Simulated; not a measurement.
# Slab bands of bismuthene, 4 layers, part 2 of 3

Aim: the slab bands of bismuthene, 4 layers, with their weight on the outer layers.

Plane-wave DFT, PBE-D3(BJ), built-in PAW (the session's first sound run).

So far. Step 2 (Relaxation): The lattice constant a goes from 4.340 to 4.453 Å.

## Step 3: Bands and layer weights

This step: plane-wave DFT, PBE, built-in PAW.

The bands of the relaxed layer, with projections on the atoms.

The cell differs from the one that the last finished run ended in (c 62.960 → 30.821 Å).

Contents of input.yaml:

```yaml
crystal:
  lattice:
    - [4.4526763981, 0.0, 0.0]
    - [-2.2263381991, 3.8561308756, 0.0]
    - [0.0, 0.0, 30.8207391337]
  atoms:
    - { symbol: Bi, position: [0.6666666667, 0.3333333333, 0.2757883243] }
    - { symbol: Bi, position: [0.3333333333, 0.6666666667, 0.329948084] }
    - { symbol: Bi, position: [0.0, 0.0, 0.4078770111] }
    - { symbol: Bi, position: [0.6666666667, 0.3333333333, 0.461725592] }
    - { symbol: Bi, position: [0.3333333333, 0.6666666667, 0.538274408] }
    - { symbol: Bi, position: [0.0, 0.0, 0.5921229889] }
    - { symbol: Bi, position: [0.6666666667, 0.3333333333, 0.670051916] }
    - { symbol: Bi, position: [0.3333333333, 0.6666666667, 0.7242116757] }
kpoints:
  mp_grid: { grid: [12, 12, 1] }
  band_path:
    path: [[0, 0, 0], [0.5, 0, 0], [0.33333333, 0.33333333, 0], [0, 0, 0]]
    npoints: 24
hamiltonian:
  xc: pbe
scf:
  occupations: { method: fermi_dirac, width: 0.05 }
  convergence: { dr2_threshold: 1.0e-09 }
efield:
  axis: 3
  dipole_correction: true
  ramp_position: 0.97
  ramp_width: 0.06
output:
  fatbands: true
  dos: { projected: true, e_range: [-8, 5] }
  write_potential: true
  write_density: true
  volumetric_format: npy
  elf: true
```

Launch:

```bash
> dft run input.yaml --threads 4 --pin off --max-ram 6144MiB --backend cpu --events-out ev --progress --plain --runs-dir out
```

Numbers of over 12 decimals in the logs are rounded to 6 here.

Output:

```text
[...]
Crystal: 8 atoms, lattice volume = 529.195 Å³
Basis set: ecut = 420 eV, 10345 PW (Γ)
Bands: 72, of which v1, the nominal top of the filled ones, is band 60 counted from 1 (59 counted from 0)
Symmetry: 6 space group operations
k-points: 19 of 144 (time reversal used)
[...]
SCF iter   1: F=—  HF=-99171.988833 eV  |F-HF|=—  |Δ(HF+E_count)|=         —  Δρ=1.36e-3  dr2=1.21e-1  ethr=1.77e-3  p=0.000 e·Å  D=1.65e-13 V/Å  ΔV_dip=-0.00 eV  dr2_dipole=8.95e-9  V_vac-E_F(+/−)=4.09/4.09 eV  ⟨swp⟩=8.5  Hψ=5787  notcnv=0  defer=8
efield: sawtooth ramp at fractional position 0.9700 (set: `efield.ramp_position`, or a place that a band, a saddle search or an elastic batch's reference lends), width 0.0600; the density the first Hamiltonian is built on has a dipole p = 0.000 e·Å; the dipole correction subtracts the counter field D = 1.65e-13 V/Å, which shifts the + side's vacuum level by -0.00 eV against the − side's; the planar-averaged density in the ramp window peaks in size at 2.3e-5 e/Å³
[...]
SCF iter   2: F=—  HF=-99172.033591 eV  |F-HF|=—  |Δ(HF+E_count)|=   4.48e-2  Δρ=2.54e-3  dr2=8.55e-1  ethr=1.01e-4  p=-0.000 e·Å  D=-7.61e-6 V/Å  ΔV_dip=0.00 eV  dr2_dipole=2.05e-7  V_vac-E_F(+/−)=3.78/3.78 eV  ⟨swp⟩=3.1  Hψ=2819  notcnv=0  defer=47
[...]
SCF iter  10: F=-99171.984609 eV  HF=-99171.984609 eV  |F-HF|=2.33e-10  |Δ(HF+E_count)|=   1.44e-9  Δρ=1.19e-7  dr2=2.76e-10  ethr=1.00e-12  p=-0.000 e·Å  D=-2.26e-7 V/Å  ΔV_dip=0.00 eV  dr2_dipole=2.16e-11  V_vac-E_F(+/−)=3.94/3.94 eV  ⟨swp⟩=12.3  Hψ=4120  notcnv=0
SCF 1 converged in 10 iterations: F = -99171.984609 eV  dr2 = 2.76e-10
[...]
NSCF: frozen V_eff on 73 k-points
efield: sawtooth ramp at fractional position 0.9700 (kept from the solve that this one continues, or follows in the run), width 0.0600; the density the first Hamiltonian is built on has a dipole p = -0.000 e·Å; the dipole correction subtracts the counter field D = -2.26e-7 V/Å, which shifts the + side's vacuum level by +0.00 eV against the − side's; the planar-averaged density in the ramp window peaks in size at 3.6e-7 e/Å³
WARN: The output density's exchange-correlation potential varies sharply where the density is thin. Do not read a vacuum level from v_tot or v_xc, or from such a field of the output density. On a cell that repeats whose density bears no net charge and no dipole along the vacuum's axis use v_es (v_loc + v_h of the components); under efield.dipole_correction with no amplitude use v_es + v_field, which holds any externa [...]
SCF converged after 10 iterations
Free energy (F): -99171.984609 eV
[...]
Internal energy: -99171.976084 eV  (E = F + TS)
E sigma→0 (E₀):  -99171.980346 eV
Entropy (-TS):   -0.008525 eV (-1.066 meV/atom)
Fermi energy:    3.393662 eV
Dipole field:    D = 0.000004 V/Å  (p = 0.000011 e·Å, saw-weighted, corrected)
Work function:   Φ+ = 3.9402 eV   Φ− = 3.9403 eV
Levels:          The Fermi level and band energies are counted from a zero that moves with the ramp; work functions are not
[...]
--- Band table (eV; the first three rows and the last of 19) ---
  k-point 0: bands = [... 56 lower, 2.7273, 2.8824, 2.8824, 3.0212, 3.0555, 4.4037, 4.4037, 4.4613, ... 8 higher]
  k-point 1: bands = [... 56 lower, 2.7049, 2.8569, 3.1637, 3.3610, 3.6354, 4.1403, 4.2604, 4.5217, ... 8 higher]
  k-point 2: bands = [... 56 lower, 2.3613, 2.6983, 2.7528, 3.1602, 3.7621, 4.4376, 4.6777, 4.7232, ... 8 higher]
  k-point 18: bands = [... 56 lower, 1.1019, 1.7159, 1.9832, 1.9832, 4.1204, 4.4674, 4.4674, 5.1023, ... 8 higher]
```

Elapsed: 2.2 min, on 4 threads of Arm Neoverse V1, shared host; peak memory 2.3 GiB; 8.8 min of CPU time.

Numbers from this step:

| Item | Value |
| --- | --- |
| energy at zero smearing | -99171.9803 eV |
| work function, upper face | 3.940 eV |

The density of states has structure finer than the step of the table below, so its rows give means over 0.25 eV, whole bins alone (the curve runs from -8 to 2 eV). Peaks (eV: height): -2.880: 12.8, -1.740: 11.6, -1.220: 10.7, 0.760: 18.0, 0.960: 14.2, 1.090: 18.4, 1.940: 10.8.

Density of states against energy, zero at the Fermi level; means over each step:

energy (eV), density of states (states/eV a cell) and a bar:
```
    -7.75        0.2 #
    -7.50        0.0 
    -7.25        0.0 
    -7.00        0.0 
    -6.75        0.0 
    -6.50        0.0 
    -6.25        0.0 
    -6.00        0.0 
    -5.75        0.0 
    -5.50        0.0 
    -5.25        0.0 
    -5.00        0.0 
    -4.75        0.2 #
    -4.50        2.3 #######
    -4.25        2.2 #######
    -4.00        3.9 ############
    -3.75        3.6 ###########
    -3.50        4.2 #############
    -3.25        5.2 ################
    -3.00        7.1 ######################
    -2.75        6.8 #####################
    -2.50        6.8 #####################
    -2.25        7.4 #######################
    -2.00        8.3 ##########################
    -1.75        8.2 ##########################
    -1.50        6.0 ###################
    -1.25        8.2 #########################
    -1.00        5.5 #################
    -0.75        4.2 #############
    -0.50        2.9 #########
    -0.25        2.0 ######
     0.00        0.6 ##
     0.25        1.5 #####
     0.50        2.8 #########
     0.75        8.2 #########################
     1.00        9.7 ##############################
     1.25        3.8 ############
     1.50        4.1 #############
     1.75        3.5 ###########
```

Projected DOS per atom over height of the atomic layer and energy from the Fermi level. Layers: Bi Bi Bi Bi Bi Bi Bi Bi from below.

Values in states/eV, 22 rows by 8 columns, each cell a mean:
```
0.72 0.72 0.21 0.48 0.48 0.21 0.72 0.72
0.59 0.42 0.52 0.50 0.50 0.52 0.42 0.59
1.27 0.63 1.24 1.01 1.01 1.24 0.63 1.27
0.39 0.18 0.30 0.24 0.24 0.30 0.18 0.39
0.19 0.06 0.15 0.12 0.12 0.15 0.06 0.19
0.47 0.25 0.41 0.37 0.37 0.41 0.25 0.47
0.87 0.52 0.71 0.68 0.68 0.71 0.52 0.87
1.14 0.80 0.84 0.84 0.84 0.84 0.80 1.14
1.26 1.08 0.87 0.95 0.95 0.87 1.08 1.26
0.94 1.02 0.82 0.77 0.77 0.82 1.02 0.94
0.75 0.95 0.80 0.86 0.86 0.80 0.95 0.75
0.52 0.76 0.68 0.74 0.74 0.68 0.76 0.52
0.34 0.59 0.60 0.46 0.46 0.60 0.59 0.34
0.16 0.30 0.46 0.48 0.48 0.46 0.30 0.16
0.05 0.11 0.24 0.29 0.29 0.24 0.11 0.05
0.00 0.00 0.00 0.00 0.00 0.00 0.00 0.00
0.00 0.00 0.00 0.00 0.00 0.00 0.00 0.00
0.00 0.00 0.00 0.00 0.00 0.00 0.00 0.00
0.00 0.00 0.00 0.00 0.00 0.00 0.00 0.00
0.00 0.00 0.00 0.00 0.00 0.00 0.00 0.00
0.00 0.00 0.00 0.00 0.00 0.00 0.00 0.00
0.02 0.02 0.04 0.04 0.04 0.04 0.02 0.02
```
Columns: height of the atomic layer (Å) from 8.5 to 22.3 (not evenly spaced); rows upwards: energy from the Fermi level (eV) from -7.96 to 1.95.

Shares of the projected weight; 8 atomic layers. The electronic bands at the labelled points (eV, zero at the Fermi level):

```csv
point,band 57,band 58,band 59,band 60,band 61,band 62,band 63,band 64
Γ,-0.67,-0.51,-0.51,-0.37,-0.34,1.01,1.01,1.07
halfway,-1.33,-1.26,-0.94,-0.48,0.30,0.87,1.41,1.42
M,-1.85,-1.75,-1.38,-0.93,0.18,0.73,1.28,1.34
halfway,-1.88,-1.77,-1.22,-1.04,0.65,0.86,1.10,1.82
K,-2.29,-1.68,-1.41,-1.41,0.73,1.07,1.07,1.71
halfway,-1.18,-1.11,-0.98,-0.38,0.65,1.00,1.26,1.57
Γ,-0.67,-0.51,-0.51,-0.37,-0.34,1.01,1.01,1.07
```

Of the projections kept (top two layers, bottom two layers, interior), the largest for each band there; the rest of the weight can lie on other orbitals:

```csv
point,band 57,band 58,band 59,band 60,band 61,band 62,band 63,band 64
Γ,top two layers 0.43,interior 0.48,interior 0.48,top two layers 0.44,top two layers 0.43,interior 0.74,interior 0.74,interior 0.70
M,top two layers 0.40,interior 0.40,interior 0.60,interior 0.48,interior 0.46,interior 0.58,top two layers 0.34,interior 0.70
K,top two layers 0.42,interior 0.72,interior 0.51,interior 0.51,interior 0.46,interior 0.63,interior 0.63,top two layers 0.37
Γ,top two layers 0.43,interior 0.48,interior 0.48,top two layers 0.44,top two layers 0.43,interior 0.74,interior 0.74,interior 0.70
```

Surface states, by row:

```csv
point,level (eV from the Fermi level),share on the top two layers,share on the bottom two layers
Γ,-0.6664,0.4276,0.4276
Γ,-0.6664,0.4276,0.4276
Γ,-0.3724,0.4415,0.4416
Γ,-0.3381,0.4252,0.4252
K,-2.292,0.4082,0.416
K,-2.292,0.416,0.4082
```

Valence density in the ca plane at fractional y = 0.333, with atoms of Bi within 0.2 Å of it. It is the smooth field of the valence electrons, not physical close to the nuclei.

Ten steps, logarithmic in the rise over the least value, from '0' (0.0 e/Å³) to '9' (7.3 e/Å³), each cell a mean:
```
11112233332211111111111223333221100000000000
00112245664321111111112346654221000000000000
00012358987421100000112478985321000000000000
00012369998521000000012589996321000000000000
00012368997421000000012479986321000000000000
00012347876321111101112357874321000000000000
11112234543211111111111234543221100000000000
11122222222111222222211122222222110000000000
12222222111112233333221111122222210000000000
22233221111112333333321111112233210000000000
22223221111112333333321111112222210000000000
11222222221112222222221112222222110000000000
```
Columns run along c (16.0 Å, from fractional 0.37 to 0.89 of the cell), rows up along a (4.5 Å). Atoms in or near the plane, at fractional coordinates: Bi at (0.46, 0.67), Bi at (0.67, 0.67).

Electrostatic potential energy in the ca plane at fractional y = 0.333, with atoms of Bi within 0.2 Å of it. With pseudopotentials it is smooth inside the atoms' cores, unlike the true potential.

Ten even steps from '0' (-69 eV) to '9' (7 eV), each cell a mean:
```
99999998889999999999999998889999999999999999
99999986557999999999999975568999999999999999
99999861004899999999999840026899999999999999
99999840002799999999999720004899999999999999
99999850003799999999999730005899999999999999
99999974236899999999999862247999999999999999
99999988778999999999999987788999999999999999
99999999999999999999999999999999999999999999
99999999999999999999999999999999999999999999
99998999999999989998999999999999999999999999
99999999999999999999999999999999999999999999
99999999999999999999999999999999999999999999
```
Columns run along c (16.0 Å, from fractional 0.37 to 0.89 of the cell; values clipped at the 3rd and 97th percentile), rows up along a (4.5 Å). Atoms in or near the plane, at fractional coordinates: Bi at (0.46, 0.67), Bi at (0.67, 0.67).

ELF in the ca plane at fractional y = 0.333, with atoms of Bi within 0.2 Å of it. It is the smooth field of the valence electrons, not physical close to the nuclei.

Ten even steps from '0' (0.00) to '9' (0.52), each cell a mean:
```
22456787787633455555433578778876543210000000
11246777788852222322236888777764321000000000
00135675348983111111148984357653110000000000
00135673326994100000159962337653100000000000
00135674227984100000148972247653100000000000
01135777678873111211137987677764210000000000
11346777888743334443334788877875432100000000
33467787776434667776643467778877765310000000
44677776532246788988764223567778987531000000
45777764311257889998875211356778999642000000
45677765322257889988875212456778998631000000
34577777654336778887753345677778886421000000
```
Columns run along c (16.0 Å, from fractional 0.37 to 0.89 of the cell), rows up along a (4.5 Å). Atoms in or near the plane, at fractional coordinates: Bi at (0.46, 0.67), Bi at (0.67, 0.67).

The work function of the upper face is 3.94 eV.

## Step 4: With spin-orbit coupling

This step: plane-wave DFT, PBE, fully relativistic PAW with spin-orbit coupling.

Heavy atoms split their bands by spin-orbit coupling, so the bands are run again with fully relativistic files.

input.yaml, the sections that differ from step 3:

```yaml
hamiltonian:
  xc: pbe
  pseudopotentials: { kind: paw_fr }
magnetization:
  noncollinear: true
  spin_orbit: true
scf:
  occupations: { method: fermi_dirac, width: 0.05 }
  convergence: { dr2_threshold: 1.0e-08 }
output:
  fatbands: true
  write_potential: true
  write_density: true
  volumetric_format: npy
kpoints:
  mp_grid: { grid: [12, 12, 1] }
  band_path:
    path: [[0, 0, 0], [0.5, 0, 0], [0.33333333, 0.33333333, 0], [0, 0, 0]]
    npoints: 14
# crystal, efield: as in step 3
```

Output:

```text
[...]
non-collinear run that drives no moment, with spin-orbit: no starting moment large enough to seed its density (crystal.atoms[].spin), no starting occupations that ask for one, no magnetisation constraint and no magnetic field, so the semilocal B_xc is pinned to zero
Crystal: 8 atoms, lattice volume = 529.195 Å³
Basis set: ecut = 420 eV, 10345 PW (Γ)
Bands: 144, of which v1, the nominal top of the filled ones, is band 120 counted from 1 (119 counted from 0)
Symmetry: 6 space group operations + 6 with time reversal
k-points: 19 of 144 (time reversal used)
Projection manifold: j_resolved (fully-relativistic pseudo-atomic orbitals)
[...]
SCF iter   1: F=—  HF=-99507.080058 eV  |F-HF|=—  |Δ(HF+E_count)|=         —  Δρ=8.16e-3  dr2=7.99e-1  dr2_m=0.00e0 (ungated)  ethr=6.39e-4  |M|=0.00e0 ∫|m|=0.00e0 μB  |m|>n=0.0e0 m-floor=0.0e0 τ_xc=0.0e0  β_m=1.00  p=0.000 e·Å  D=1.58e-13 V/Å  ΔV_dip=-0.00 eV  dr2_dipole=1.74e-9  V_vac-E_F(+/−)=4.79/4.79 eV  ⟨swp⟩=3.6  Hψ=16271  notcnv=0
[...]
spin=Noncollinear: LDOS preconditioning applied to the charge; magnetization (m_x, m_y, m_z) channels mix plain (no charge-response kernel on spin).
SCF iter   2: F=—  HF=-99507.004227 eV  |F-HF|=—  |Δ(HF+E_count)|=   7.58e-2  Δρ=2.15e-3  dr2=1.42e-1  dr2_m=0.00e0 (ungated)  ethr=6.39e-4  |M|=0.00e0 ∫|m|=0.00e0 μB  |m|>n=0.0e0 m-floor=0.0e0 τ_xc=0.0e0  β_m=0.98  p=-0.000 e·Å  D=-7.81e-6 V/Å  ΔV_dip=0.00 eV  dr2_dipole=2.52e-8  V_vac-E_F(+/−)=3.77/3.77 eV  ⟨swp⟩=4.9  Hψ=5253  notcnv=0  defer=88
[...]
SCF iter   9: F=-99506.997447 eV  HF=-99506.997447 eV  |F-HF|=1.03e-9  |Δ(HF+E_count)|=   9.04e-8  Δρ=6.37e-7  dr2=2.82e-9  dr2_m=0.00e0 (ungated)  ethr=8.33e-12  |M|=0.00e0 ∫|m|=0.00e0 μB  |m|>n=0.0e0 m-floor=0.0e0 τ_xc=0.0e0  p=0.000 e·Å  D=1.15e-8 V/Å  ΔV_dip=-0.00 eV  dr2_dipole=1.73e-13  V_vac-E_F(+/−)=3.80/3.80 eV  ⟨swp⟩=14.1  Hψ=11040  notcnv=0
SCF 1 converged in 9 iterations: F = -99506.997447 eV  dr2 = 2.82e-9
[...]
SCF converged after 9 iterations
Magnetization: |M| = 0.0000 μB,  M = (+0.0000, +0.0000, +0.0000) μB
Absolute magnetization: 0.0000 μB (∫|m|)
  site 0: m = (+0.0000, +0.0000, +0.0000) μB, |m| = 0.0000 μB  (R = 1.26 Å)
  site 1: m = (+0.0000, +0.0000, +0.0000) μB, |m| = 0.0000 μB  (R = 1.26 Å)
  site 2: m = (+0.0000, +0.0000, +0.0000) μB, |m| = 0.0000 μB  (R = 1.26 Å)
  site 3: m = (+0.0000, +0.0000, +0.0000) μB, |m| = 0.0000 μB  (R = 1.26 Å)
  site 4: m = (+0.0000, +0.0000, +0.0000) μB, |m| = 0.0000 μB  (R = 1.26 Å)
  site 5: m = (+0.0000, +0.0000, +0.0000) μB, |m| = 0.0000 μB  (R = 1.26 Å)
  site 6: m = (+0.0000, +0.0000, +0.0000) μB, |m| = 0.0000 μB  (R = 1.26 Å)
  site 7: m = (+0.0000, +0.0000, +0.0000) μB, |m| = 0.0000 μB  (R = 1.26 Å)
Free energy (F): -99506.997447 eV
[...]
Internal energy: -99506.979083 eV  (E = F + TS)
E sigma→0 (E₀):  -99506.988265 eV
Entropy (-TS):   -0.018364 eV (-2.296 meV/atom)
Fermi energy:    3.449872 eV
Dipole field:    D = 0.000000 V/Å  (p = 0.000001 e·Å, saw-weighted, corrected)
Work function:   Φ+ = 3.8009 eV   Φ− = 3.8009 eV
[...]
--- Band table (eV; the first three rows and the last of 19) ---
  k-point 0: bands = [... 116 lower, 3.2730, 3.2730, 3.4867, 3.4867, 3.6477, 3.6477, 3.8852, 3.8852, ... 20 higher]
  k-point 1: bands = [... 116 lower, 3.2576, 3.2576, 3.4964, 3.4964, 3.6263, 3.6263, 4.1458, 4.1458, ... 20 higher]
  k-point 2: bands = [... 116 lower, 2.9924, 2.9924, 3.4746, 3.4746, 3.5544, 3.5544, 4.1514, 4.1514, ... 20 higher]
  k-point 18: bands = [... 116 lower, 2.0501, 2.0501, 2.0514, 2.0514, 4.0477, 4.0477, 4.3106, 4.3106, ... 20 higher]
```

Wall time 13 min (4 threads); peak memory 5.7 GiB; 54 min of CPU time.

This step gave:

* energy at zero smearing: -99506.9883 eV
* work function, upper face: 3.801 eV

Shares of the projected weight; 8 atomic layers. The electronic bands at the labelled points (eV, zero at the Fermi level):

```csv
point,band 115,band 116,band 117,band 118,band 119,band 120,band 121,band 122
Γ,-0.34,-0.34,-0.18,-0.18,0.04,0.04,0.20,0.20
halfway,-1.19,-1.19,-0.76,-0.76,-0.17,-0.17,0.03,0.03
M,-1.88,-1.88,-1.27,-1.27,-0.57,-0.57,0.10,0.10
halfway,-1.59,-1.59,-1.17,-1.17,-1.07,-1.07,0.46,0.46
K,-1.59,-1.59,-1.40,-1.40,-1.40,-1.40,0.60,0.60
halfway,-1.13,-1.13,-0.95,-0.95,-0.48,-0.48,0.63,0.63
Γ,-0.34,-0.34,-0.18,-0.18,0.04,0.04,0.20,0.20
```

Of the projections kept (top two layers, bottom two layers, interior), the largest for each band there; the rest of the weight can lie on other orbitals:

```csv
point,band 115,band 116,band 117,band 118,band 119,band 120,band 121,band 122
Γ,interior 0.86,interior 0.86,interior 0.50,interior 0.50,top two layers 0.42,top two layers 0.42,interior 0.50,interior 0.50
M,interior 0.38,interior 0.38,top two layers 0.35,top two layers 0.35,interior 0.50,interior 0.50,interior 0.48,interior 0.48
K,interior 0.58,interior 0.58,interior 0.73,interior 0.73,interior 0.47,interior 0.47,interior 0.49,interior 0.49
Γ,interior 0.86,interior 0.86,interior 0.50,interior 0.50,top two layers 0.42,top two layers 0.42,interior 0.50,interior 0.50
```

Surface states, by row:

```csv
point,level (eV from the Fermi level),share on the top two layers,share on the bottom two layers
Γ,-0.4564,0.4637,0.4637
Γ,-0.4564,0.4637,0.4637
Γ,-0.4024,0.432,0.432
Γ,-0.4024,0.432,0.432
Γ,0.0368,0.4228,0.4228
Γ,0.0368,0.4228,0.4228
K,-2.842,0.1307,0.7311
K,-2.842,0.7311,0.1307
K,-1.956,0.3305,0.4776
K,-1.956,0.4776,0.3305
```

The work function of the upper face is 3.80 eV.

[end of part 2 of 3]

[Logs are printed without paths, hosts, clocks, repeated set-up lines and the standing remarks that a program may print on its own settings, such as how far it seeks lower states.]

[Hosts, paths, dates, database ids (printed as entryN), source tags and the programs' standing remarks are cut or masked in the printed files.]

[Maps of the electrostatic potential energy from the program leave out the sawtooth potential of an applied field or a dipole correction, so their vacuum need not be flat; planar profiles and work functions include it.]

[The density of states shown here was stored with 400 of the rows of the run's finer table, so its peaks can read low, often by over a quarter, or be missed, and its means over a window can be off by a tenth or more.]
